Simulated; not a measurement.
# 1T-IrSSe bilayer (AA) in a perpendicular field, part 2 of 3

What dipole does a perpendicular field induce in the 1T-IrSSe bilayer (AA)? A positive field points along +c.

Plane-wave DFT, PBE-D4, built-in PAW.

So far. Step 2 (Relaxing the slab): The lattice constant a goes from 3.456 to 3.581 Å.

## Step 3: Single point, field 0, start network

A sawtooth potential applies the field, turning back in the middle of the vacuum. With the dipole correction the typed value is the field outside the slab. The induced dipole is small, so the SCF threshold is tight.

The cell differs from the one that the last finished run ended in (c 47.967 → 25.397 Å).

input.yaml reads:

```yaml
crystal:
  lattice:
    - [3.5807760093, 0.0, 0.0]
    - [-1.7903880046, 3.1010429893, 0.0]
    - [0.0, 0.0, 25.3969051838]
  atoms:
    - { symbol: Se, position: [0.6666666667, 0.3333333333, 0.3543738867] }
    - { symbol: Ir, position: [0.0, 0.0, 0.4103008848] }
    - { symbol: S, position: [0.3333333333, 0.6666666667, 0.4541499449] }
    - { symbol: Se, position: [0.6666666667, 0.3333333333, 0.5457491651] }
    - { symbol: Ir, position: [0.0, 0.0, 0.6023621202] }
    - { symbol: S, position: [0.3333333333, 0.6666666667, 0.6456261133] }
kpoints:
  mp_grid: { grid: [18, 18, 1] }
  band_path:
    path: [[0, 0, 0], [0.5, 0, 0], [0.33333333, 0.33333333, 0], [0, 0, 0]]
    npoints: 16
hamiltonian:
  xc: pbe
  dispersion: d4
scf:
  occupations: { method: fermi_dirac, width: 0.05 }
  convergence: { dr2_threshold: 1.0e-10 }
efield:
  axis: 3
  dipole_correction: true
  ramp_position: 0.97
  ramp_width: 0.06
  amplitude: 0
output:
  dos: { projected: true, e_range: [-6, 5] }
  bader: true
  write_potential: true
  write_density: true
  volumetric_format: npy
  elf: true
```

Launch:

```
> dft run input.yaml --threads 4 --pin off --max-ram 12288MiB --backend cpu --events-out ev --progress --plain --runs-dir out
```

Numbers of over 12 decimals in the logs are rounded to 6 here.

What it wrote:

```text
[...]
Crystal: 6 atoms, lattice volume = 282.011 Å³
Basis set: ecut = 420 eV, 5395 PW (Γ)
Bands: 47, of which v1, the nominal top of the filled ones, is band 39 counted from 1 (38 counted from 0)
Symmetry: 6 space group operations
[...]
k-points: 37 of 324 (time reversal used)
[...]
SCF iter   1: F=—  HF=-36617.054035 eV  |F-HF|=—  |Δ(HF+E_count)|=         —  Δρ=9.88e-3  dr2=5.43e0  ethr=1.77e-3  p=-0.053 e·Å  D=-3.42e-2 V/Å  ΔV_dip=0.87 eV  dr2_dipole=2.13e0  V_vac-E_F(+/−)=5.61/4.74 eV  ⟨swp⟩=8.5  Hψ=7546  notcnv=0  defer=26
efield: sawtooth ramp at fractional position 0.9700 (set: `efield.ramp_position`, or a place that a band, a saddle search or an elastic batch's reference lends), width 0.0600; the density the first Hamiltonian is built on has a dipole p = -0.053 e·Å; the dipole correction subtracts the counter field D = -3.42e-2 V/Å, which shifts the + side's vacuum level by +0.87 eV against the − side's; the planar-averaged density in the ramp window peaks in size at 1.6e-5 e/Å³
[...]
SCF iter   2: F=—  HF=-36617.036814 eV  |F-HF|=—  |Δ(HF+E_count)|=   1.72e-2  Δρ=1.18e-2  dr2=6.95e0  ethr=1.77e-3  p=0.025 e·Å  D=1.61e-2 V/Å  ΔV_dip=-0.41 eV  dr2_dipole=2.49e0  V_vac-E_F(+/−)=5.25/5.65 eV  ⟨swp⟩=2.2  Hψ=2166  notcnv=0  defer=111
[...]
SCF iter  12: F=-36616.930715 eV  HF=-36616.930715 eV  |F-HF|=6.55e-11  |Δ(HF+E_count)|=  1.46e-11  Δρ=7.94e-8  dr2=2.88e-11  ethr=1.00e-12  p=-0.001 e·Å  D=-7.15e-4 V/Å  ΔV_dip=0.02 eV  dr2_dipole=8.96e-13  V_vac-E_F(+/−)=5.42/5.40 eV  ⟨swp⟩=13.7  Hψ=6042  notcnv=0
SCF 1 converged in 12 iterations: F = -36616.930715 eV  dr2 = 2.88e-11
[...]
NSCF: frozen V_eff on 49 k-points
efield: sawtooth ramp at fractional position 0.9700 (kept from the solve that this one continues, or follows in the run), width 0.0600; the density the first Hamiltonian is built on has a dipole p = -0.001 e·Å; the dipole correction subtracts the counter field D = -7.15e-4 V/Å, which shifts the + side's vacuum level by +0.02 eV against the − side's; the planar-averaged density in the ramp window peaks in size at 1.1e-5 e/Å³
[...]
SCF converged after 12 iterations
Free energy (F): -36616.930715 eV
[...]
Internal energy: -36616.893020 eV  (E = F + TS)
E sigma→0 (E₀):  -36616.911868 eV
Entropy (-TS):   -0.037695 eV (-6.283 meV/atom)
Fermi energy:    1.571744 eV
Dipole field:    D = -0.000716 V/Å  (p = -0.001116 e·Å, saw-weighted, corrected)
Work function:   Φ+ = 5.4188 eV   Φ− = 5.4006 eV
Levels:          The Fermi level and band energies are counted from a zero that moves with the ramp; work functions are not
[...]
--- Band table (eV; the first three rows and the last of 37) ---
  k-point 0: bands = [... 35 lower, 0.9574, 1.1707, 1.2655, 1.2655, 1.9419, 4.7299, 4.7299, 5.3166, ... 4 higher]
  k-point 1: bands = [... 35 lower, 1.0204, 1.0696, 1.3144, 1.5232, 2.1502, 4.4810, 4.6549, 5.0578, ... 4 higher]
  k-point 2: bands = [... 35 lower, 1.0055, 1.1511, 1.4260, 1.7409, 2.3948, 4.0873, 4.4800, 4.5120, ... 4 higher]
  k-point 36: bands = [... 35 lower, 0.0324, 0.7208, 1.0408, 1.2329, 1.6022, 3.3017, 3.9328, 4.0162, ... 4 higher]
--- Bader charges: 6 sites ---
  site symbol  charge [e]  shift [e]
     0     Se     -0.1246     0.0023
     1     Ir      0.3903     0.0089
     2      S     -0.3119     0.0066
     3     Se     -0.0792     0.0020
     4     Ir      0.3969     0.0087
     5      S     -0.2716     0.0067
  estimated error of the sums over rays = 5.9e-4 e
```

The job ended after 28 s (4 threads of Intel Xeon Platinum 8488C (Sapphire Rapids), shared host; peak memory 1 GiB).

In the SCF lines HF is the Harris–Foulkes energy and dr2 the Hartree energy of the density residual, in eV; the loop may stop once dr2 is under the threshold and the program's other checks hold. Hψ counts applications of the Hamiltonian.

Numbers from this step:

```
energy at zero smearing   : -36616.9119 eV
work function, upper face : 5.419 eV
dipole along the normal   : -0.001116 e·Å
```

Running mean over a fixed 2.7 Å (it still follows the layers) of the planar mean; the ramp of the sawtooth is left out. Table of electron's electrostatic potential energy less the Fermi level by z:

```tsv
z (Å)	electron's electrostatic potential energy less the Fermi level (eV)
3.0	5.40
3.5	5.40
4.0	5.40
4.5	5.40
5.0	5.40
5.5	5.39
6.0	5.35
6.5	5.20
7.0	4.53
7.5	3.10
8.0	1.38
8.5	-0.790
9.0	-3.75
9.5	-6.76
10.0	-8.48
10.5	-9.02
11.0	-8.39
11.5	-6.18
12.0	-3.77
12.5	-2.17
13.0	-1.54
13.5	-2.24
14.0	-4.80
14.5	-7.49
15.0	-8.82
15.5	-9.11
16.0	-7.91
16.5	-5.14
17.0	-1.72
17.5	1.35
18.0	3.60
18.5	4.97
19.0	5.33
19.5	5.40
20.0	5.41
20.5	5.42
21.0	5.42
21.5	5.42
22.0	5.42
```

The density of states has structure finer than the step of the table below, so its rows give means over 0.25 eV, whole bins alone (the curve runs from -6 to 1.99 eV). Peaks (eV: height): -5.610: 15.2, -4.950: 11.9, -4.730: 15.4, -4.070: 22.8, -3.680: 11.8, -3.600: 11.7, -1.530: 29.3.

Table of density of states by energy, zero at the Fermi level; means over each step:

```tsv
energy (eV)	density of states (states/eV a cell)
-5.75	2.49
-5.50	8.19
-5.25	6.91
-5.00	8.64
-4.75	7.63
-4.50	1.59
-4.25	3.65
-4.00	4.49
-3.75	6.22
-3.50	4.82
-3.25	5.16
-3.00	4.44
-2.75	4.61
-2.50	4.85
-2.25	2.50
-2.00	3.18
-1.75	5.54
-1.50	9.68
-1.25	6.75
-1.00	6.88
-0.75	4.51
-0.50	4.77
-0.25	6.98
0.00	4.38
0.25	3.28
0.50	1.31
0.75	1.27
1.00	0
1.25	0
1.50	0
1.75	0.447
```

Projected DOS per atom over height of the atomic layer and energy from the Fermi level. Layers: Se Ir S Se Ir S from below.

Ten even steps from '0' (0.00 states/eV) to '9' (3.30 states/eV), each cell a mean:
```
010010
000000
000000
000000
010011
221132
242232
141121
261242
181191
230140
110110
231231
131231
121231
342232
110121
110011
243133
253154
244254
001110
```
Columns: height of the atomic layer (Å) from 9 to 16.4 (not evenly spaced); rows upwards: energy from the Fermi level (eV) from -5.96 to 1.96.

Electronic bands along the path, in eV, zero at the Fermi level:

```tsv
point	band 36	band 37	band 38	band 39	band 40	band 41	band 42	band 43
Γ	-0.61	-0.40	-0.31	-0.31	0.37	3.16	3.16	3.74
halfway	-0.68	-0.41	-0.10	-0.07	0.48	1.87	2.59	2.64
M	-1.43	-1.28	-1.26	-1.14	-0.98	2.74	2.75	3.36
halfway	-1.52	-1.14	-0.96	-0.42	-0.17	2.27	2.38	2.73
K	-1.54	-0.85	-0.53	-0.34	0.03	1.73	2.36	2.44
halfway	-1.06	-0.43	-0.23	0.11	0.44	2.10	2.23	2.37
Γ	-0.61	-0.40	-0.31	-0.31	0.37	3.16	3.16	3.74
```

ELF in the ca plane at fractional y = 0.000, with atoms of Ir within 0.2 Å of it. It is the smooth field of the valence electrons, not physical close to the nuclei.

Ten even steps from '0' (0.00) to '9' (0.70), each cell a mean:
```
00000000000000000001347989743100023588885421
00000000000000000123444686443100244458754431
00000000000000012467775344566312577543446764
00000000000000125899986324798524898742368987
00000000000000136899986324798524898742368998
00000000000000014688886334687423788643357876
00000000000000001245654454454201356445544542
00000000000000000012345898543100123479974321
00000000000000000001348968953100024696796421
```
Columns run along c (16.0 Å, from fractional 0.07 to 0.70 of the cell), rows up along a (3.6 Å). Atoms in or near the plane, at fractional coordinates: Ir at (0.41, 0.00), Ir at (0.60, 0.00).

Valence density in the ca plane at fractional y = 0.000, with atoms of Ir within 0.2 Å of it. It is the smooth field of the valence electrons, not physical close to the nuclei.

Ten steps, logarithmic in the rise over the least value, from '0' (0.0 e/Å³) to '9' (9.0 e/Å³), each cell a mean:
```
00000000000000001257998631000123699974210000
00000000000000011235776432101123467753210000
00000000000000112333444332111223344433211000
00000000000000123333223332212333322333321000
00000000000000123333223333222333322233321000
00000000000000123333333332212233333333221000
00000000000000012234565332111223456543210000
00000000000000011246897531100123589864210000
00000000000000001258999631000124799984210000
```
Columns run along c (16.0 Å, from fractional 0.12 to 0.75 of the cell), rows up along a (3.6 Å). Atoms in or near the plane, at fractional coordinates: Ir at (0.41, 0.00), Ir at (0.60, 0.00).

Electrostatic potential energy in the ca plane at fractional y = 0.000, with atoms of Ir within 0.2 Å of it. With pseudopotentials it is smooth inside the atoms' cores, unlike the true potential.

Values in eV, 5 rows by 16 columns, each cell a mean:
```
  7   7   7   7   7   6  -2 -47 -22   5   6  -6 -49 -15   6   7
  7   7   7   7   7   4   0  -4  -1   4   3   0  -5   0   5   7
  7   7   7   7   7   3  -2   3   0   2   1  -2   3   0   4   7
  7   7   7   7   7   5   1 -14  -4   5   4   0 -15  -2   5   7
  7   7   7   7   7   6  -4 -54 -27   5   6  -9 -56 -20   6   7
```
Columns run along c (16.0 Å, from fractional 0.12 to 0.75 of the cell; values clipped at the 3rd and 97th percentile), rows up along a (3.6 Å). Atoms in or near the plane, at fractional coordinates: Ir at (0.41, 0.00), Ir at (0.60, 0.00).

The work function of the upper face is 5.42 eV.

## Step 4: Single point, field 0.05 V/Å

input.yaml: that of step 3 with these lines changed.

```diff
@@ -28,6 +28,4 @@
   ramp_width: 0.06
-  amplitude: 0
+  amplitude: 0.05
 output:
-  dos: { projected: true, e_range: [-6, 5] }
-  bader: true
   write_potential: true
@@ -35,2 +33 @@
   volumetric_format: npy
-  elf: true
```

What it wrote:

```text
[...]
Crystal: 6 atoms, lattice volume = 282.011 Å³
Basis set: ecut = 420 eV, 5395 PW (Γ)
Bands: 47, of which v1, the nominal top of the filled ones, is band 39 counted from 1 (38 counted from 0)
Symmetry: 6 space group operations
[...]
k-points: 37 of 324 (time reversal used)
[...]
k-point 0: bands = [... 35 lower, 0.9553, 1.1721, 1.2630, 1.2630, 1.9399, 4.7278, 4.7278, 5.3142, ... 4 higher]
  k-point 1: bands = [... 35 lower, 1.0182, 1.0671, 1.3118, 1.5235, 2.1480, 4.4790, 4.6528, 5.0555, ... 4 higher]
  k-point 2: bands = [... 35 lower, 1.0017, 1.1490, 1.4234, 1.7416, 2.3925, 4.0854, 4.4778, 4.5095, ... 4 higher]
  k-point 36: bands = [... 35 lower, 0.0307, 0.7183, 1.0370, 1.2311, 1.6009, 3.2977, 3.9315, 4.0132, ... 4 higher]
[key lines of the parts left out:]
SCF converged after 11 iterations
Free energy (F): -36616.931392 eV
Fermi energy:    1.569941 eV
Dipole field:    D = 0.018086 V/Å  (p = 0.028187 e·Å, saw-weighted, corrected)
```

Wall time 16 s (4 threads); peak memory 0.97 GiB; 63 s of CPU time.

The dipole is 0.0282 e·Å, 0.0293 e·Å from its value without field.

## Step 5: Single point, field -0.05 V/Å

input.yaml: that of step 4 with these lines changed.

```diff
@@ -28,3 +28,3 @@
   ramp_width: 0.06
-  amplitude: 0.05
+  amplitude: -0.05
 output:
```

What it wrote:

```text
[...]
Crystal: 6 atoms, lattice volume = 282.011 Å³
Basis set: ecut = 420 eV, 5395 PW (Γ)
Bands: 47, of which v1, the nominal top of the filled ones, is band 39 counted from 1 (38 counted from 0)
Symmetry: 6 space group operations
[...]
k-points: 37 of 324 (time reversal used)
[...]
k-point 0: bands = [... 35 lower, 0.9594, 1.1691, 1.2679, 1.2679, 1.9437, 4.7317, 4.7317, 5.3188, ... 4 higher]
  k-point 1: bands = [... 35 lower, 1.0223, 1.0718, 1.3168, 1.5227, 2.1522, 4.4828, 4.6568, 5.0600, ... 4 higher]
  k-point 2: bands = [... 35 lower, 1.0091, 1.1531, 1.4284, 1.7399, 2.3970, 4.0890, 4.4818, 4.5141, ... 4 higher]
  k-point 36: bands = [... 35 lower, 0.0340, 0.7232, 1.0443, 1.2344, 1.6033, 3.3056, 3.9338, 4.0190, ... 4 higher]
[key lines of the parts left out:]
SCF converged after 11 iterations
Free energy (F): -36616.931503 eV
Fermi energy:    1.573336 eV
Dipole field:    D = -0.019512 V/Å  (p = -0.030409 e·Å, saw-weighted, corrected)
```

It took 17 s on 4 threads; peak memory 0.96 GiB; 66 s of CPU time.

The dipole is -0.0304 e·Å, -0.0293 e·Å from its value without field.

## Step 6: Atoms held, field 0.1 V/Å

input.yaml: that of step 5 with these lines changed.

```diff
@@ -26,5 +26,5 @@
   dipole_correction: true
-  ramp_position: 0.97
-  ramp_width: 0.06
-  amplitude: -0.05
+  ramp_position: 0.9508
+  ramp_width: 0.0925
+  amplitude: 0.1
 output:
```

What it wrote:

```text
[...]
Crystal: 6 atoms, lattice volume = 282.011 Å³
Basis set: ecut = 420 eV, 5395 PW (Γ)
Bands: 47, of which v1, the nominal top of the filled ones, is band 39 counted from 1 (38 counted from 0)
Symmetry: 6 space group operations
[...]
k-points: 37 of 324 (time reversal used)
[...]
k-point 0: bands = [... 35 lower, 0.9576, 1.1781, 1.2649, 1.2649, 1.9425, 4.7302, 4.7302, 5.3164, ... 4 higher]
  k-point 1: bands = [... 35 lower, 1.0205, 1.0692, 1.3138, 1.5283, 2.1503, 4.4814, 4.6552, 5.0576, ... 4 higher]
  k-point 2: bands = [... 35 lower, 1.0025, 1.1514, 1.4253, 1.7469, 2.3946, 4.0880, 4.4803, 4.5117, ... 4 higher]
  k-point 36: bands = [... 35 lower, 0.0334, 0.7202, 1.0379, 1.2340, 1.6041, 3.2981, 3.9348, 4.0147, ... 4 higher]
[key lines of the parts left out:]
SCF converged after 11 iterations
Free energy (F): -36616.933534 eV
Fermi energy:    1.572665 eV
Dipole field:    D = 0.036890 V/Å  (p = 0.057492 e·Å, saw-weighted, corrected)
```

Elapsed: 17 s, on 4 threads; peak memory 0.95 GiB.

The dipole is 0.0575 e·Å, 0.0586 e·Å from its value without field.

## Step 7: Single point, field 0.2 V/Å

input.yaml: that of step 6 with these lines changed.

```diff
@@ -28,3 +28,3 @@
   ramp_width: 0.0925
-  amplitude: 0.1
+  amplitude: 0.2
 output:
```

What it wrote:

```text
[...]
Crystal: 6 atoms, lattice volume = 282.011 Å³
Basis set: ecut = 420 eV, 5395 PW (Γ)
Bands: 47, of which v1, the nominal top of the filled ones, is band 39 counted from 1 (38 counted from 0)
Symmetry: 6 space group operations
[...]
k-points: 37 of 324 (time reversal used)
[...]
k-point 0: bands = [... 35 lower, 0.9568, 1.1845, 1.2634, 1.2634, 1.9421, 4.7296, 4.7296, 5.3153, ... 4 higher]
  k-point 1: bands = [... 35 lower, 1.0198, 1.0679, 1.3123, 1.5325, 2.1495, 4.4808, 4.6547, 5.0566, ... 4 higher]
  k-point 2: bands = [... 35 lower, 0.9985, 1.1508, 1.4238, 1.7520, 2.3935, 4.0875, 4.4797, 4.5104, ... 4 higher]
  k-point 36: bands = [... 35 lower, 0.0335, 0.7187, 1.0341, 1.2341, 1.6050, 3.2936, 3.9359, 4.0124, ... 4 higher]
[key lines of the parts left out:]
SCF converged after 11 iterations
Free energy (F): -36616.942215 eV
Fermi energy:    1.572705 eV
Dipole field:    D = 0.074513 V/Å  (p = 0.116128 e·Å, saw-weighted, corrected)
```

Wall time 17 s (4 threads); peak memory 0.97 GiB; 67 s of CPU time.

The dipole is 0.116 e·Å, 0.117 e·Å from its value without field.

## Step 8: Single point, field 0.3 V/Å

input.yaml: that of step 7 with these lines changed.

```diff
@@ -26,6 +26,8 @@
   dipole_correction: true
-  ramp_position: 0.9508
-  ramp_width: 0.0925
-  amplitude: 0.2
+  ramp_position: 0.948
+  ramp_width: 0.0982
+  amplitude: 0.3
 output:
+  dos: { projected: true, e_range: [-6, 5] }
+  bader: true
   write_potential: true
@@ -33 +35,2 @@
   volumetric_format: npy
+  elf: true
```

What it wrote:

```text
[...]
Crystal: 6 atoms, lattice volume = 282.011 Å³
Basis set: ecut = 420 eV, 5395 PW (Γ)
Bands: 47, of which v1, the nominal top of the filled ones, is band 39 counted from 1 (38 counted from 0)
Symmetry: 6 space group operations
[...]
k-points: 37 of 324 (time reversal used)
[...]
k-point 36: bands = [... 35 lower, 0.0325, 0.7162, 1.0292, 1.2332, 1.6049, 3.2879, 3.9358, 4.0089, ... 4 higher]
--- Bader charges: 6 sites ---
  site symbol  charge [e]  shift [e]
     0     Se     -0.1445     0.0023
     1     Ir      0.3916     0.0090
     2      S     -0.3120     0.0066
     3     Se     -0.0786     0.0020
     4     Ir      0.3980     0.0087
     5      S     -0.2546     0.0067
  estimated error of the sums over rays = 5.9e-4 e
[key lines of the parts left out:]
SCF converged after 11 iterations
Free energy (F): -36616.956762 eV
Fermi energy:    1.571658 eV
Dipole field:    D = 0.112167 V/Å  (p = 0.174811 e·Å, saw-weighted, corrected)
```

The job ended after 34 s (4 threads; peak memory 0.96 GiB).

The dipole is 0.175 e·Å, 0.176 e·Å from its value without field.

## Step 9: Response, atoms held

This step: plane-wave DFT, PBE-D4, built-in PAW; response to a field along the normal, atoms held.

The dipoles give the slope, and the difference of two potentials shows where the field is screened.

Numbers from this step:

```yaml
equivalent_conductor_thickness_p_eps_0ae: 9.550 Å
distance_between_the_outer_atoms: 7.397 Å
```

Dipole of the cell against applied field:

```tsv
applied field (V/Å)	dipole of the cell (e·Å)
-0.050	-0.0304
0.000	-0.00112
0.050	0.0282
0.100	0.0575
0.200	0.116
0.300	0.175
```

Local field over the applied field, running mean. From the potentials at -0.05 and 0.05 V/Å; running mean over 2.5 Å. Local field over applied field against z:

```tsv
z (Å)	local field over applied field
4.5	0.998
5.0	0.994
5.5	0.984
6.0	0.958
6.5	0.899
7.0	0.785
7.5	0.628
8.0	0.453
8.5	0.281
9.0	0.145
9.5	0.0627
10.0	0.0237
10.5	0.00594
11.0	0.00345
11.5	-5.1e-4
12.0	-0.00474
12.5	-0.00635
13.0	-0.00494
13.5	-0.00443
14.0	-0.00556
14.5	-0.00201
15.0	0.0101
15.5	0.0326
16.0	0.0850
16.5	0.201
17.0	0.362
17.5	0.538
18.0	0.712
18.5	0.859
19.0	0.943
19.5	0.980
20.0	0.993
20.5	0.998
21.0	0.999
```

Electrons, planar mean, per unit field. The induced electron density by z:

```tsv
z (Å)	induced electron density (e/Å³ per V/Å)
4.5	8.4e-6
5.0	2.6e-5
5.5	7.3e-5
6.0	2.0e-4
6.5	5.2e-4
7.0	0.00126
7.5	0.00257
8.0	0.00334
8.5	0.00166
9.0	0.00101
9.5	4.9e-4
10.0	-6.3e-4
10.5	4.4e-4
11.0	1.7e-4
11.5	6.2e-6
12.0	-9.3e-5
12.5	3.6e-5
13.0	4.2e-5
13.5	-1.9e-5
14.0	-4.8e-5
14.5	-1.1e-5
15.0	1.5e-4
15.5	-2.2e-4
16.0	-8.7e-4
16.5	-3.2e-4
17.0	-0.00309
17.5	-0.00356
18.0	-0.00187
18.5	-7.4e-4
19.0	-2.6e-4
19.5	-8.8e-5
20.0	-2.8e-5
20.5	-8.9e-6
21.0	-2.8e-6
```

By hand: between -0.05 and 0.05 V/Å the dipole changes by 0.05860 e·Å, a slope of 0.5860 e·Å²/V. A perfect conductor of thickness t has p = ε₀AEt, so t = 180.95 × 0.5860 / 11.104 = 9.55 Å (e/ε₀ = 180.95 V·Å, A in Å²).

The induced dipole is that of a conductor 9.55 Å thick.

(Continued in part 3 of 3.)

[Logs are printed without paths, hosts, clocks, repeated set-up lines and the standing remarks that a program may print on its own settings, such as how far it seeks lower states.]

[Hosts, paths, dates, database ids (printed as entryN), source tags and the programs' standing remarks are cut or masked in the printed files.]

[Maps of the electrostatic potential energy from the program leave out the sawtooth potential of an applied field or a dipole correction, so their vacuum need not be flat; planar profiles and work functions include it.]

[The density of states shown here was stored with 400 of the rows of the run's finer table, so its peaks can read low, often by over a quarter, or be missed, and its means over a window can be off by a tenth or more.]
